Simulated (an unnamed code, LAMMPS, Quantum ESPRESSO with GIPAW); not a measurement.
# Si7Y4Al4O26: from melt to NMR spectrum

Which local units give which NMR lines? A small periodic model is made and every site computed. The system is an yttrium aluminosilicate glass of 41 atoms, Si7Y4Al4O26.

### Step 1. Making the glass

A disordered network takes many picoseconds of dynamics to form, which is cheap only with a classical potential.

7 SiO2, 2 Al2O3 and 6 CaO are placed at random in a cube, melted at 4000 K and cooled at 100 K/ps under a pair potential with partial charges, then annealed from 600 K and put through a short minimisation. The parameters are a working set for making starting structures, not a validated force field for this composition.

glass.data reads:

```
glass

43 atoms
4 atom types

0 8.4108 xlo xhi
0 8.4108 ylo yhi
0 8.4108 zlo zhi

Masses

1 28.085 # Si
2 26.982 # Al
3 40.078 # Ca
4 15.999 # O

Atoms # charge

1 1 2.4000 7.6274 7.1925 4.6974
2 1 2.4000 3.9903 8.3944 2.9984
3 1 2.4000 8.1880 2.8343 1.6597
4 1 2.4000 6.9689 7.9706 0.1563
5 1 2.4000 4.4059 4.6564 2.4097
6 1 2.4000 5.7707 5.1645 0.5572
7 1 2.4000 2.5234 7.9530 0.8969
8 2 1.8000 0.8190 6.4071 7.4080
9 2 1.8000 1.6803 4.1604 3.7027
10 2 1.8000 5.7596 0.8695 6.3017
11 2 1.8000 3.5980 2.5272 5.2402
12 3 1.2000 1.4351 2.7001 7.1568
13 3 1.2000 2.2184 5.2912 8.2222
14 3 1.2000 7.3957 0.6350 4.4021
15 3 1.2000 5.6805 2.3032 4.3634
16 3 1.2000 5.3572 0.9264 1.0667
17 3 1.2000 5.3736 3.0946 1.4919
18 4 -1.2000 3.3201 2.9356 2.9524
19 4 -1.2000 5.7163 4.0767 4.5878
20 4 -1.2000 3.7622 6.8481 4.2426
21 4 -1.2000 2.2752 0.9415 5.6106
22 4 -1.2000 7.7806 2.6698 6.0262
23 4 -1.2000 5.4678 7.4191 7.7282
24 4 -1.2000 3.6509 5.6944 5.5870
[... 16 lines left out ...]
41 4 -1.2000 2.3789 5.1485 2.3855
42 4 -1.2000 1.8637 4.8760 6.3036
43 4 -1.2000 5.0787 4.9571 6.5048
```

in.glass reads:

```
units metal
atom_style charge
boundary p p p
read_data glass.data
pair_style hybrid/overlay coul/dsf 0.25 8.0 pedone 5.5
pair_coeff * * coul/dsf
pair_coeff 1 1 pedone 0 1 1 20 # Si-Si
pair_coeff 1 2 pedone 0 1 1 20 # Si-Al
pair_coeff 1 3 pedone 0 1 1 20 # Si-Ca
pair_coeff 1 4 pedone 0.340554 2.0067 2.1 1 # Si-O
pair_coeff 2 2 pedone 0 1 1 20 # Al-Al
pair_coeff 2 3 pedone 0 1 1 20 # Al-Ca
pair_coeff 2 4 pedone 0.361581 1.900442 2.164818 0.9 # Al-O
pair_coeff 3 3 pedone 0 1 1 20 # Ca-Ca
pair_coeff 3 4 pedone 0.030211 2.241334 2.923245 5 # Ca-O
pair_coeff 4 4 pedone 0.042395 1.379316 3.618701 22 # O-O
neigh_modify every 1 delay 0 check yes one 4000
minimize 1e-6 1e-6 300 3000
reset_timestep 0
timestep 0.001
velocity all create 4000 119 mom yes rot yes
thermo_style custom step temp pe press vol density
thermo 5000
fix 1 all nvt temp 4000 4000 0.1
run 20000
unfix 1
timestep 0.002
thermo 1541
dump 1 all custom 3700 quench.dump id type xs ys zs
dump_modify 1 sort id
fix 2 all nvt temp 4000 300 0.1
run 18500
unfix 2
undump 1
thermo 2500
fix 3 all npt temp 600 300 0.1 iso 1.0 1.0 1.0
run 15000
unfix 3
fix 4 all box/relax iso 0.0
minimize 1e-10 1e-8 2000 20000
write_dump all custom final.dump id type xs ys zs modify sort id
```

Command:

```console
lmp -in in.glass -log none -nocite
```

Numbers of over 12 decimals in the logs are rounded to 6 here.

Output:

```text
LAMMPS
  orthogonal box = (0 0 0) to (8.4108 8.4108 8.4108)
  43 atoms
   Step          Temp          E_pair         E_mol          TotEng         Press
         0   0             -209.31844      0             -209.31844      439365.84
       145   0             -590.93947      0             -590.93947     -30430.591
145 steps with 43 atoms
Minimization stats:
  Stopping criterion = linesearch alpha is zero
  Energy initial, next-to-last, final =
     -209.318442098249  -590.939472829042  -590.939472829042
   Step          Temp          PotEng         Press          Volume        Density
         0   4000          -590.93947      8552.9337      594.99308      2.6819132
      5000   3902.9654     -559.69972      38420.091      594.99308      2.6819132
     10000   4123.547      -567.06333      108716.76      594.99308      2.6819132
     15000   4658.6612     -565.72615      49211.511      594.99308      2.6819132
     20000   5118.9868     -567.32966      73195.844      594.99308      2.6819132
20000 steps with 43 atoms
   Step          Temp          PotEng         Press          Volume        Density
     20000   5118.9868     -567.32966      73195.844      594.99308      2.6819132
     20033   4608.4933     -566.96404      46117.241      594.99308      2.6819132
     21574   3829.4244     -572.11304      2997.2774      594.99308      2.6819132
     23115   3702.4115     -571.97101      19544.111      594.99308      2.6819132
     24656   3029.0548     -575.89265      17542.533      594.99308      2.6819132
     26197   2777.7061     -575.38588     -18048.716      594.99308      2.6819132
     27738   2734.9969     -577.80436      72253.47       594.99308      2.6819132
     29279   1843.5195     -577.93399     -12276.068      594.99308      2.6819132
     30820   1795.3211     -578.84675     -10718.469      594.99308      2.6819132
     32361   1745.5317     -584.38956      4916.6045      594.99308      2.6819132
     33902   1174.5118     -586.84974     -7342.052       594.99308      2.6819132
     35443   680.73064     -587.52576     -16541.959      594.99308      2.6819132
     36984   656.23062     -590.32708     -26096.811      594.99308      2.6819132
     38500   276.59665     -591.73684     -28635.474      594.99308      2.6819132
18500 steps with 43 atoms
   Step          Temp          PotEng         Press          Volume        Density
     38500   276.59665     -591.73684     -28635.474      594.99308      2.6819132
     40000   517.58386     -590.74096     -2616.0852      577.33813      2.7639259
     42500   460.01599     -591.1226       672.53093      554.05197      2.8800905
     45000   451.85609     -590.44315      11721.285      551.06371      2.8957084
     47500   414.22529     -592.20252      18040.252      547.37691      2.9152121
     50000   379.16361     -591.75159      8583.3612      560.25858      2.8481844
     52500   322.90351     -592.59226      753.46932      548.26248      2.9105033
     53500   332.65463     -592.7647       17369.076      539.5506       2.9574979
15000 steps with 43 atoms
WARNING: Energy due to 1 extra global DOFs will be included in minimizer energies
   Step          Temp          PotEng         Press          Volume        Density
     53500   332.65463     -592.7647       17369.076      539.5506       2.9574979
     53509   332.65463     -592.76675      16814.728      539.7358       2.9564831
9 steps with 43 atoms
Minimization stats:
  Stopping criterion = energy tolerance
  Energy initial, next-to-last, final =
     -592.764695577202  -592.766750952208  -592.766751006664
```

After the quench: divalent ions replaced, three for two, by Y.

### Step 2. Relaxing the model

Shieldings move by ppm for hundredths of an ångström, so the atoms must first be relaxed by DFT. Cell and atoms are free.

This step: DFT, PBE, plane waves, PAW, scalar-relativistic, relaxation; PAW set soft_1 (unnamed code).

input.yaml reads:

```yaml
crystal:
  lattice:
    - [8.1419245761, 0.0, 0.0]
    - [0.0, 8.1419245761, 0.0]
    - [0.0, 0.0, 8.1419245761]
  atoms:
    - { symbol: Si, position: [0.065854, 0.552793, 0.103102] }
    - { symbol: Si, position: [0.042852, 0.536208, 0.745053] }
    - { symbol: Si, position: [0.860022, 0.045871, 0.102947] }
    - { symbol: Si, position: [0.450957, 0.804263, 0.653429] }
    - { symbol: Si, position: [0.863653, 0.089219, 0.714342] }
    - { symbol: Si, position: [0.98915, 0.790332, 0.502714] }
    - { symbol: Si, position: [0.77423, 0.368804, 0.256414] }
    - { symbol: "Y", position: [0.173625, 0.933779, 0.919719] }
    - { symbol: "Y", position: [0.657659, 0.476354, 0.60863] }
    - { symbol: "Y", position: [0.728626, 0.70802, 0.984212] }
    - { symbol: "Y", position: [0.524646, 0.091424, 0.927106] }
    - { symbol: Al, position: [0.100243, 0.348325, 0.413597] }
    - { symbol: Al, position: [0.206019, 0.035096, 0.270217] }
    - { symbol: Al, position: [0.25801, 0.1715, 0.651364] }
    - { symbol: Al, position: [0.368753, 0.470176, 0.858016] }
    - { symbol: O, position: [0.886666, 0.634588, 0.45768] }
    - { symbol: O, position: [0.481158, 0.526983, 0.007702] }
    - { symbol: O, position: [0.872167, 0.946878, 0.56556] }
    - { symbol: O, position: [0.606121, 0.396888, 0.342094] }
    - { symbol: O, position: [0.340657, 0.9712, 0.695846] }
    - { symbol: O, position: [0.168233, 0.484109, 0.254932] }
    - { symbol: O, position: [0.407159, 0.610698, 0.69394] }
    - { symbol: O, position: [0.706014, 0.201983, 0.687377] }
    - { symbol: O, position: [0.363114, 0.278737, 0.787999] }
    - { symbol: O, position: [0.128217, 0.864686, 0.395738] }
    - { symbol: O, position: [0.756377, 0.906183, 0.18426] }
    - { symbol: O, position: [0.487933, 0.812314, 0.469462] }
    - { symbol: O, position: [0.881972, 0.484658, 0.142286] }
    - { symbol: O, position: [0.048628, 0.156777, 0.713944] }
    - { symbol: O, position: [0.043121, 0.091128, 0.156302] }
    - { symbol: O, position: [0.863985, 0.010541, 0.905] }
    - { symbol: O, position: [0.149896, 0.483092, 0.929514] }
    - { symbol: O, position: [0.059443, 0.73778, 0.065795] }
    - { symbol: O, position: [0.866657, 0.514069, 0.803811] }
    - { symbol: O, position: [0.899986, 0.285388, 0.388831] }
    - { symbol: O, position: [0.748965, 0.206063, 0.131918] }
    - { symbol: O, position: [0.354345, 0.991556, 0.134668] }
    - { symbol: O, position: [0.116379, 0.434586, 0.59781] }
    - { symbol: O, position: [0.052693, 0.725821, 0.691927] }
    - { symbol: O, position: [0.243245, 0.179446, 0.42969] }
    - { symbol: O, position: [0.597448, 0.845532, 0.773772] }
  symmetry: { detect: false }
kpoints:
  mp_grid: { grid: [2, 2, 2] }
scf:
  occupations: { method: fermi_dirac, width: 0.05 }
hamiltonian:
  xc: pbe
  pseudopotentials: { kind: paw, paw: { folder: soft_1 } }
output:
  forces: true
  stress: true
relax:
  f_tol: 0.04
  max_steps: 160
  escape_saddle: false
  cell: { stress_tol: 0.4, fix: [] }
```

Command:

```console
dft run input.yaml --threads 4 --pin off --max-ram 14336MiB --backend cpu --events-out ev --progress --plain --runs-dir out
```

Output:

```text
Engine: dft, aarch64-unknown-linux-gnu
Pseudopotentials: kind: paw
Pseudopotential: Si, paw, valence charge 4, recommended cutoff 420 eV (normal), soft_1/Si.paw
Pseudopotential: Y, paw, valence charge 11, recommended cutoff 420 eV (normal), soft_1/Y.paw
Pseudopotential: Al, paw, valence charge 3, recommended cutoff 420 eV (normal), soft_1/Al.paw
Pseudopotential: O, paw, valence charge 6, recommended cutoff 420 eV (normal), soft_1/O.paw
Functional definition: PBE
  parameter kappa = 0.804
  parameter beta = 0.066725
  exchange = pbe_x(kappa = kappa, mu = beta*pi^2/3)
  correlation = pbe_c(beta = beta)
Crystal: 41 atoms, lattice volume = 539.736 Å³
Basis set: ecut = 420 eV, 10635 PW (Γ), exchange–correlation on 120×120×120 points (8 copies of the dense FFT grid, shifted against one another)
Bands: 161, of which v1, the nominal top of the filled ones, is band 120 counted from 1 (119 counted from 0)
Symmetry: 1 space group operations
k-points: 8
Non-local potential: Si, projectors of the file, l = 0: 2, l = 1: 2, l = 2: 1
Non-local potential: Y, projectors of the file, l = 0: 3, l = 1: 2, l = 2: 2, l = 3: 1
Non-local potential: Al, projectors of the file, l = 0: 2, l = 1: 2, l = 2: 1
Non-local potential: O, projectors of the file, l = 0: 2, l = 1: 2, l = 2: 1
PAW form: soft (Blöchl's): semilocal exchange-correlation on the pseudo side does not see the compensation charge
PAW one-centre angular grid: Si, 110 points (default); XC on 64 Gauss nodes
PAW one-centre angular grid: Y, 590 points (default); XC on 64 Gauss nodes
PAW one-centre angular grid: Al, 110 points (default); XC on 64 Gauss nodes
PAW one-centre angular grid: O, 110 points (default); XC on 64 Gauss nodes
Initial density: superposition of atomic densities (chi_scale 0.1, normalization cell, long waves kept (reshape's long-wave potential 0.65 eV rms))
Initial wavefunctions: pseudopotential atomic-orbital guess
Functional: x = pbe(κ = 0.804, μ = 0.219515), c = pbe(β = 0.066725)
SCF iter   1: F=—  HF=-36809.764282 eV  |F-HF|=—  |Δ(HF+E_count)|=         —  Δρ=9.60e-2  dr2=5.73e1  ethr=3.10e-3  ⟨swp⟩=6.0  Hψ=5178  notcnv=0  defer=166
preconditioner: auto → Resta (q_TF=auto, 2.384 Å⁻¹)  ε∞=4.0  [insulator: Δε(μ)=0.440 eV  Ē_g=13.266 eV  σ=0.050 eV  W_gap=0.98  n_scr=122 (ndim 8)  ℏωp=23.1 eV  f_vac=0.044  D(μ)=0.46/eV (n_scr^D=0)  ε∞_Penn≈4.0]
SCF iter   2: F=—  HF=-36795.478909 eV  |F-HF|=—  |Δ(HF+E_count)|=    1.43e1  Δρ=4.25e-2  dr2=1.21e1  ethr=3.10e-3  ⟨swp⟩=3.0  Hψ=2521  notcnv=0  defer=254
preconditioner: auto → LDOS  [insulator: Δε(μ)=0.216 eV  Ē_g=12.915 eV  σ=0.050 eV  W_gap=0.78  n_scr=122 (ndim 8)  ℏωp=23.1 eV  f_vac=0.052  D(μ)=4.03/eV (n_scr^D=18)  ε∞_Penn≈4.2  β→1.0]
SCF iter   3: F=—  HF=-36794.407583 eV  |F-HF|=—  |Δ(HF+E_count)|=    1.07e0  Δρ=2.58e-2  dr2=5.58e0  ethr=3.10e-3  ⟨swp⟩=4.0  Hψ=3649  notcnv=0  defer=264
SCF iter   4: F=—  HF=-36793.328604 eV  |F-HF|=—  |Δ(HF+E_count)|=    1.08e0  Δρ=1.89e-2  dr2=2.16e0  ethr=2.33e-3  ⟨swp⟩=3.0  Hψ=2482  notcnv=0  defer=244
SCF iter   5: F=—  HF=-36792.938120 eV  |F-HF|=—  |Δ(HF+E_count)|=   3.90e-1  Δρ=6.68e-3  dr2=2.52e-1  ethr=9.00e-4  ⟨swp⟩=3.8  Hψ=2672  notcnv=0  defer=253
SCF iter   6: F=—  HF=-36792.898072 eV  |F-HF|=—  |Δ(HF+E_count)|=   4.00e-2  Δρ=2.54e-3  dr2=3.58e-2  ethr=1.05e-4  ⟨swp⟩=2.6  Hψ=1908  notcnv=0  defer=267
SCF iter   7: F=—  HF=-36792.894619 eV  |F-HF|=—  |Δ(HF+E_count)|=   3.45e-3  Δρ=7.65e-4  dr2=2.87e-3  ethr=1.49e-5  ⟨swp⟩=2.5  Hψ=1985  notcnv=0  defer=262
SCF iter   8: F=—  HF=-36792.895431 eV  |F-HF|=—  |Δ(HF+E_count)|=   8.13e-4  Δρ=4.10e-4  dr2=5.28e-4  ethr=1.20e-6  ⟨swp⟩=2.0  Hψ=1949  notcnv=0  defer=262
SCF iter   9: F=—  HF=-36792.895619 eV  |F-HF|=—  |Δ(HF+E_count)|=   1.88e-4  Δρ=1.63e-4  dr2=1.11e-4  ethr=2.20e-7  ⟨swp⟩=2.0  Hψ=1723  notcnv=0  defer=262
[...]
E sigma→0 (E₀):  -36803.285528 eV
Fermi energy:    6.235017 eV
--- Per-component energies (eV) ---
  E_band       = -1203.235106
  E_kinetic    = 6116.508129
  E_local      = -16496.440363  (includes V_loc(G=0)·N_el)
  E_nonlocal   = 1652.926161
  E_hartree    = 6261.824322
  E_xc         = -3147.101276
  E_vxc        = -3680.721520  (∫ρ·V_xc dr)
  E_paw        = -20964.443646  (= ΣΔE_a)
  E_vpaw       = -1319.179487  (= ΣTr[D̂ρ^β])
  E_aug_tail   = 0.020801  (compensation charges beyond the density's cutoff)
  E_ewald      = -10226.579656
  E_smearing   = -0.000000  (= −TS)
  E_closure    = 0.000000  (closes the sum)
  Σ components = -36803.285528   (vs F -36803.285528, Δ=0.00e0)
--- Forces (eV/Å), atoms counted from 1 ---
  atom   1  Si     0.00934728     0.00159094     0.00897804
  atom   2  Si     0.01866640    -0.00791356     0.00357701
  atom   3  Si     0.00255706    -0.00337832     0.01011934
  atom   4  Si    -0.00604646    -0.00268303     0.01274427
  atom   5  Si     0.00171993    -0.00184925     0.00640725
  atom   6  Si    -0.00144206     0.00911436     0.01044427
  atom   7  Si     0.00457296    -0.00375694    -0.00593687
  atom   8  Y     -0.00811235     0.00398178     0.01045022
  atom   9  Y     -0.00151501     0.00700803     0.00210294
  atom  10  Y      0.00824873     0.00375147     0.00886894
  atom  11  Y      0.00525957     0.00689721    -0.00743698
  atom  12  Al     0.00531581    -0.00599569    -0.00162130
  atom  13  Al    -0.00332613     0.00362640    -0.00965775
  atom  14  Al    -0.00487337     0.00451847    -0.02089994
[...]
atom  37  O      0.00185805    -0.00256501    -0.00568434
  atom  38  O     -0.00359819     0.00016571    -0.00287030
  atom  39  O      0.00100456     0.00012900    -0.00590660
  atom  40  O     -0.00023441    -0.00560455     0.00789947
  atom  41  O      0.00473376     0.00069159    -0.00307625
  max |Σ_I F_I| component: 2.29e-5 eV/Å
--- Stress (GPa, compression-positive) ---
        0.003407       0.011415       0.017038
        0.011415      -0.025881       0.004593
        0.017040       0.004595      -0.013713
  P = ⅓ Tr σ = -0.0121 GPa (-0.121 kbar)
--- Relaxed structure (18 steps of the walk, 17 accepted, 2 SCFs on fresh bases) ---
  F+E_penalty+E_count = -36803.28552796 eV   max|allowed force component| = 2.090e-2 eV/Å   (the final SCF, on the basis selected at the relaxed cell)
  cell:  # Å, volume = 571.1460 Å³
    - [8.362572, 0.047526, 0.346960]
    - [0.047526, 8.290793, -0.024850]
    - [0.346960, -0.024850, 8.252548]
  atoms:
    - { symbol: Si, position: [0.069478, 0.535630, 0.085611] }
    - { symbol: Si, position: [0.020466, 0.555444, 0.734729] }
    - { symbol: Si, position: [0.825709, -0.00526459, 0.124211] }
    - { symbol: Si, position: [0.476077, 0.819925, 0.701104] }
    - { symbol: Si, position: [0.882202, 0.071384, 0.749529] }
    - { symbol: Si, position: [1.027885, 0.812512, 0.521240] }
    - { symbol: Si, position: [0.778089, 0.349734, 0.228606] }
    - { symbol: Y, position: [0.154394, 0.924800, 0.933304] }
    - { symbol: Y, position: [0.693290, 0.590608, 0.514068] }
    - { symbol: Y, position: [0.663779, 0.642875, 1.015154] }
    - { symbol: Y, position: [0.516576, 0.172477, 0.937781] }
    - { symbol: Al, position: [0.083988, 0.369175, 0.402838] }
    - { symbol: Al, position: [0.188878, 0.034368, 0.275919] }
    - { symbol: Al, position: [0.246190, 0.151507, 0.633700] }
    - { symbol: Al, position: [0.357982, 0.468393, 0.811938] }
    - { symbol: O, position: [0.932483, 0.664338, 0.448399] }
    - { symbol: O, position: [0.490187, 0.445383, -0.034862] }
    - { symbol: O, position: [0.907329, 0.963371, 0.582704] }
    - { symbol: O, position: [0.633507, 0.478234, 0.275221] }
    - { symbol: O, position: [0.333526, 0.962162, 0.702139] }
    - { symbol: O, position: [0.165975, 0.444064, 0.216955] }
    - { symbol: O, position: [0.422237, 0.625342, 0.682813] }
    - { symbol: O, position: [0.728304, 0.185523, 0.765991] }
    - { symbol: O, position: [0.378111, 0.273872, 0.731006] }
    - { symbol: O, position: [0.181366, 0.868803, 0.406431] }
    - { symbol: O, position: [0.719544, 0.844490, 0.181044] }
    - { symbol: O, position: [0.610364, 0.829582, 0.552497] }
    - { symbol: O, position: [0.886208, 0.455902, 0.085950] }
    - { symbol: O, position: [0.067704, 0.135342, 0.768613] }
[...]
- { symbol: O, position: [0.313249, 1.051794, 0.092852] }
    - { symbol: O, position: [0.104833, 0.434116, 0.600173] }
    - { symbol: O, position: [0.086943, 0.742107, 0.701894] }
    - { symbol: O, position: [0.206369, 0.188792, 0.426528] }
    - { symbol: O, position: [0.529945, 0.835572, 0.887439] }
[key lines of the parts left out:]
SCF converged after 4 iterations
Free energy (F): -36803.285528 eV
```

It took 5 min on 4 threads of Arm Neoverse V1, shared host; peak memory 2.3 GiB; 19 min of CPU time.

The steps of the relaxation:

| step | energy less that of the first step (eV) | largest force component (eV/Å) | pressure (GPa) | volume (Å³) |
| --- | --- | --- | --- | --- |
| 1 | 0.0000 | 5.3048 | 7.14 | 539.74 |
| 2 | -5.1477 | 3.0661 | 4.67 | 539.03 |
| 3 | -7.5473 | 2.2520 | 2.27 | 544.02 |
| 4 | -8.3796 | 1.3742 | 0.12 | 555.16 |
| 5 | -9.0036 | 0.6405 | -0.42 | 560.18 |
| 6 | -9.5241 | 0.6496 | -0.41 | 566.65 |
| 7 | -9.5806 | 2.0440 | -0.50 | 571.88 |
| 8 | -9.9377 | 0.5875 | -0.42 | 572.72 |
| 9 | -10.0190 | 0.4718 | 0.20 | 569.09 |
| 10 | -10.1738 | 0.3326 | 0.03 | 567.83 |
| 11 | -10.2342 | 0.3194 | 0.46 | 566.52 |
| 12 | -10.2509 | 0.1221 | -0.12 | 569.12 |
| 13 | -10.2330 | 0.2694 | 0.09 | 567.44 |
| 14 | -10.2596 | 0.1399 | 0.01 | 568.22 |
| 15 | -10.2628 | 0.0598 | -0.01 | 568.09 |
| 16 | -10.2629 | 0.0151 | 0.01 | 568.27 |
| 17* | -10.3824 | 0.0152 | 0.36 | 568.27 |
| 18 | -10.3821 | 0.0855 | -0.04 | 571.24 |
| 19 | -10.3840 | 0.0209 | -0.02 | 571.15 |
| 20* | -10.3902 | 0.0209 | -0.01 | 571.15 |

Relaxation steps marked * repeat the geometry before them on a plane-wave basis chosen anew for their cell, so energy and pressure can jump there. Relaxation step 13 was tried and not accepted.

| cell as run | before | after | change |
| --- | --- | --- | --- |
| a (Å) | 8.142 | 8.370 | +2.8 % |
| b (Å) | 8.142 | 8.291 | +1.8 % |
| c (Å) | 8.142 | 8.260 | +1.4 % |
| α (°) | 90.00 | 90.33 | +0.4 % |
| β (°) | 90.00 | 85.22 | -5.3 % |
| γ (°) | 90.00 | 89.35 | -0.7 % |
| volume (Å³/atom) | 13.16 | 13.93 | +5.8 % |

The atoms that moved most (Å, as changes of fractional coordinates times the final cell):

| atom | dx | dy | dz | length |
| --- | --- | --- | --- | --- |
| O27 | 1.053 | 0.147 | 0.727 | 1.289 |
| Y9 | 0.271 | 0.951 | -0.771 | 1.254 |
| O41 | -0.526 | -0.089 | 0.915 | 1.059 |
| O19 | 0.210 | 0.677 | -0.544 | 0.894 |
| Y10 | -0.535 | -0.544 | 0.234 | 0.798 |
| O17 | 0.057 | -0.675 | -0.346 | 0.761 |
| O37 | -0.355 | 0.499 | -0.361 | 0.711 |
| O23 | 0.213 | -0.137 | 0.657 | 0.704 |

[end of part 1 of 3]

[Banner, clock, file and message-heading lines were taken out of the pw.x and gipaw.x logs.]

[Logs are printed without paths, hosts, clocks, repeated set-up lines and the standing remarks that a program may print on its own settings, such as how far it seeks lower states.]

[Hosts, paths, dates, database ids (printed as entryN), source tags and the programs' standing remarks are cut or masked in the printed files.]

[Where a shifted k mesh is named, it is that of the shielding runs; field gradients and relaxations by the unnamed code can have run on the unshifted mesh.]

[This study's Quantum ESPRESSO runs used a patched development version (8.0dev).]
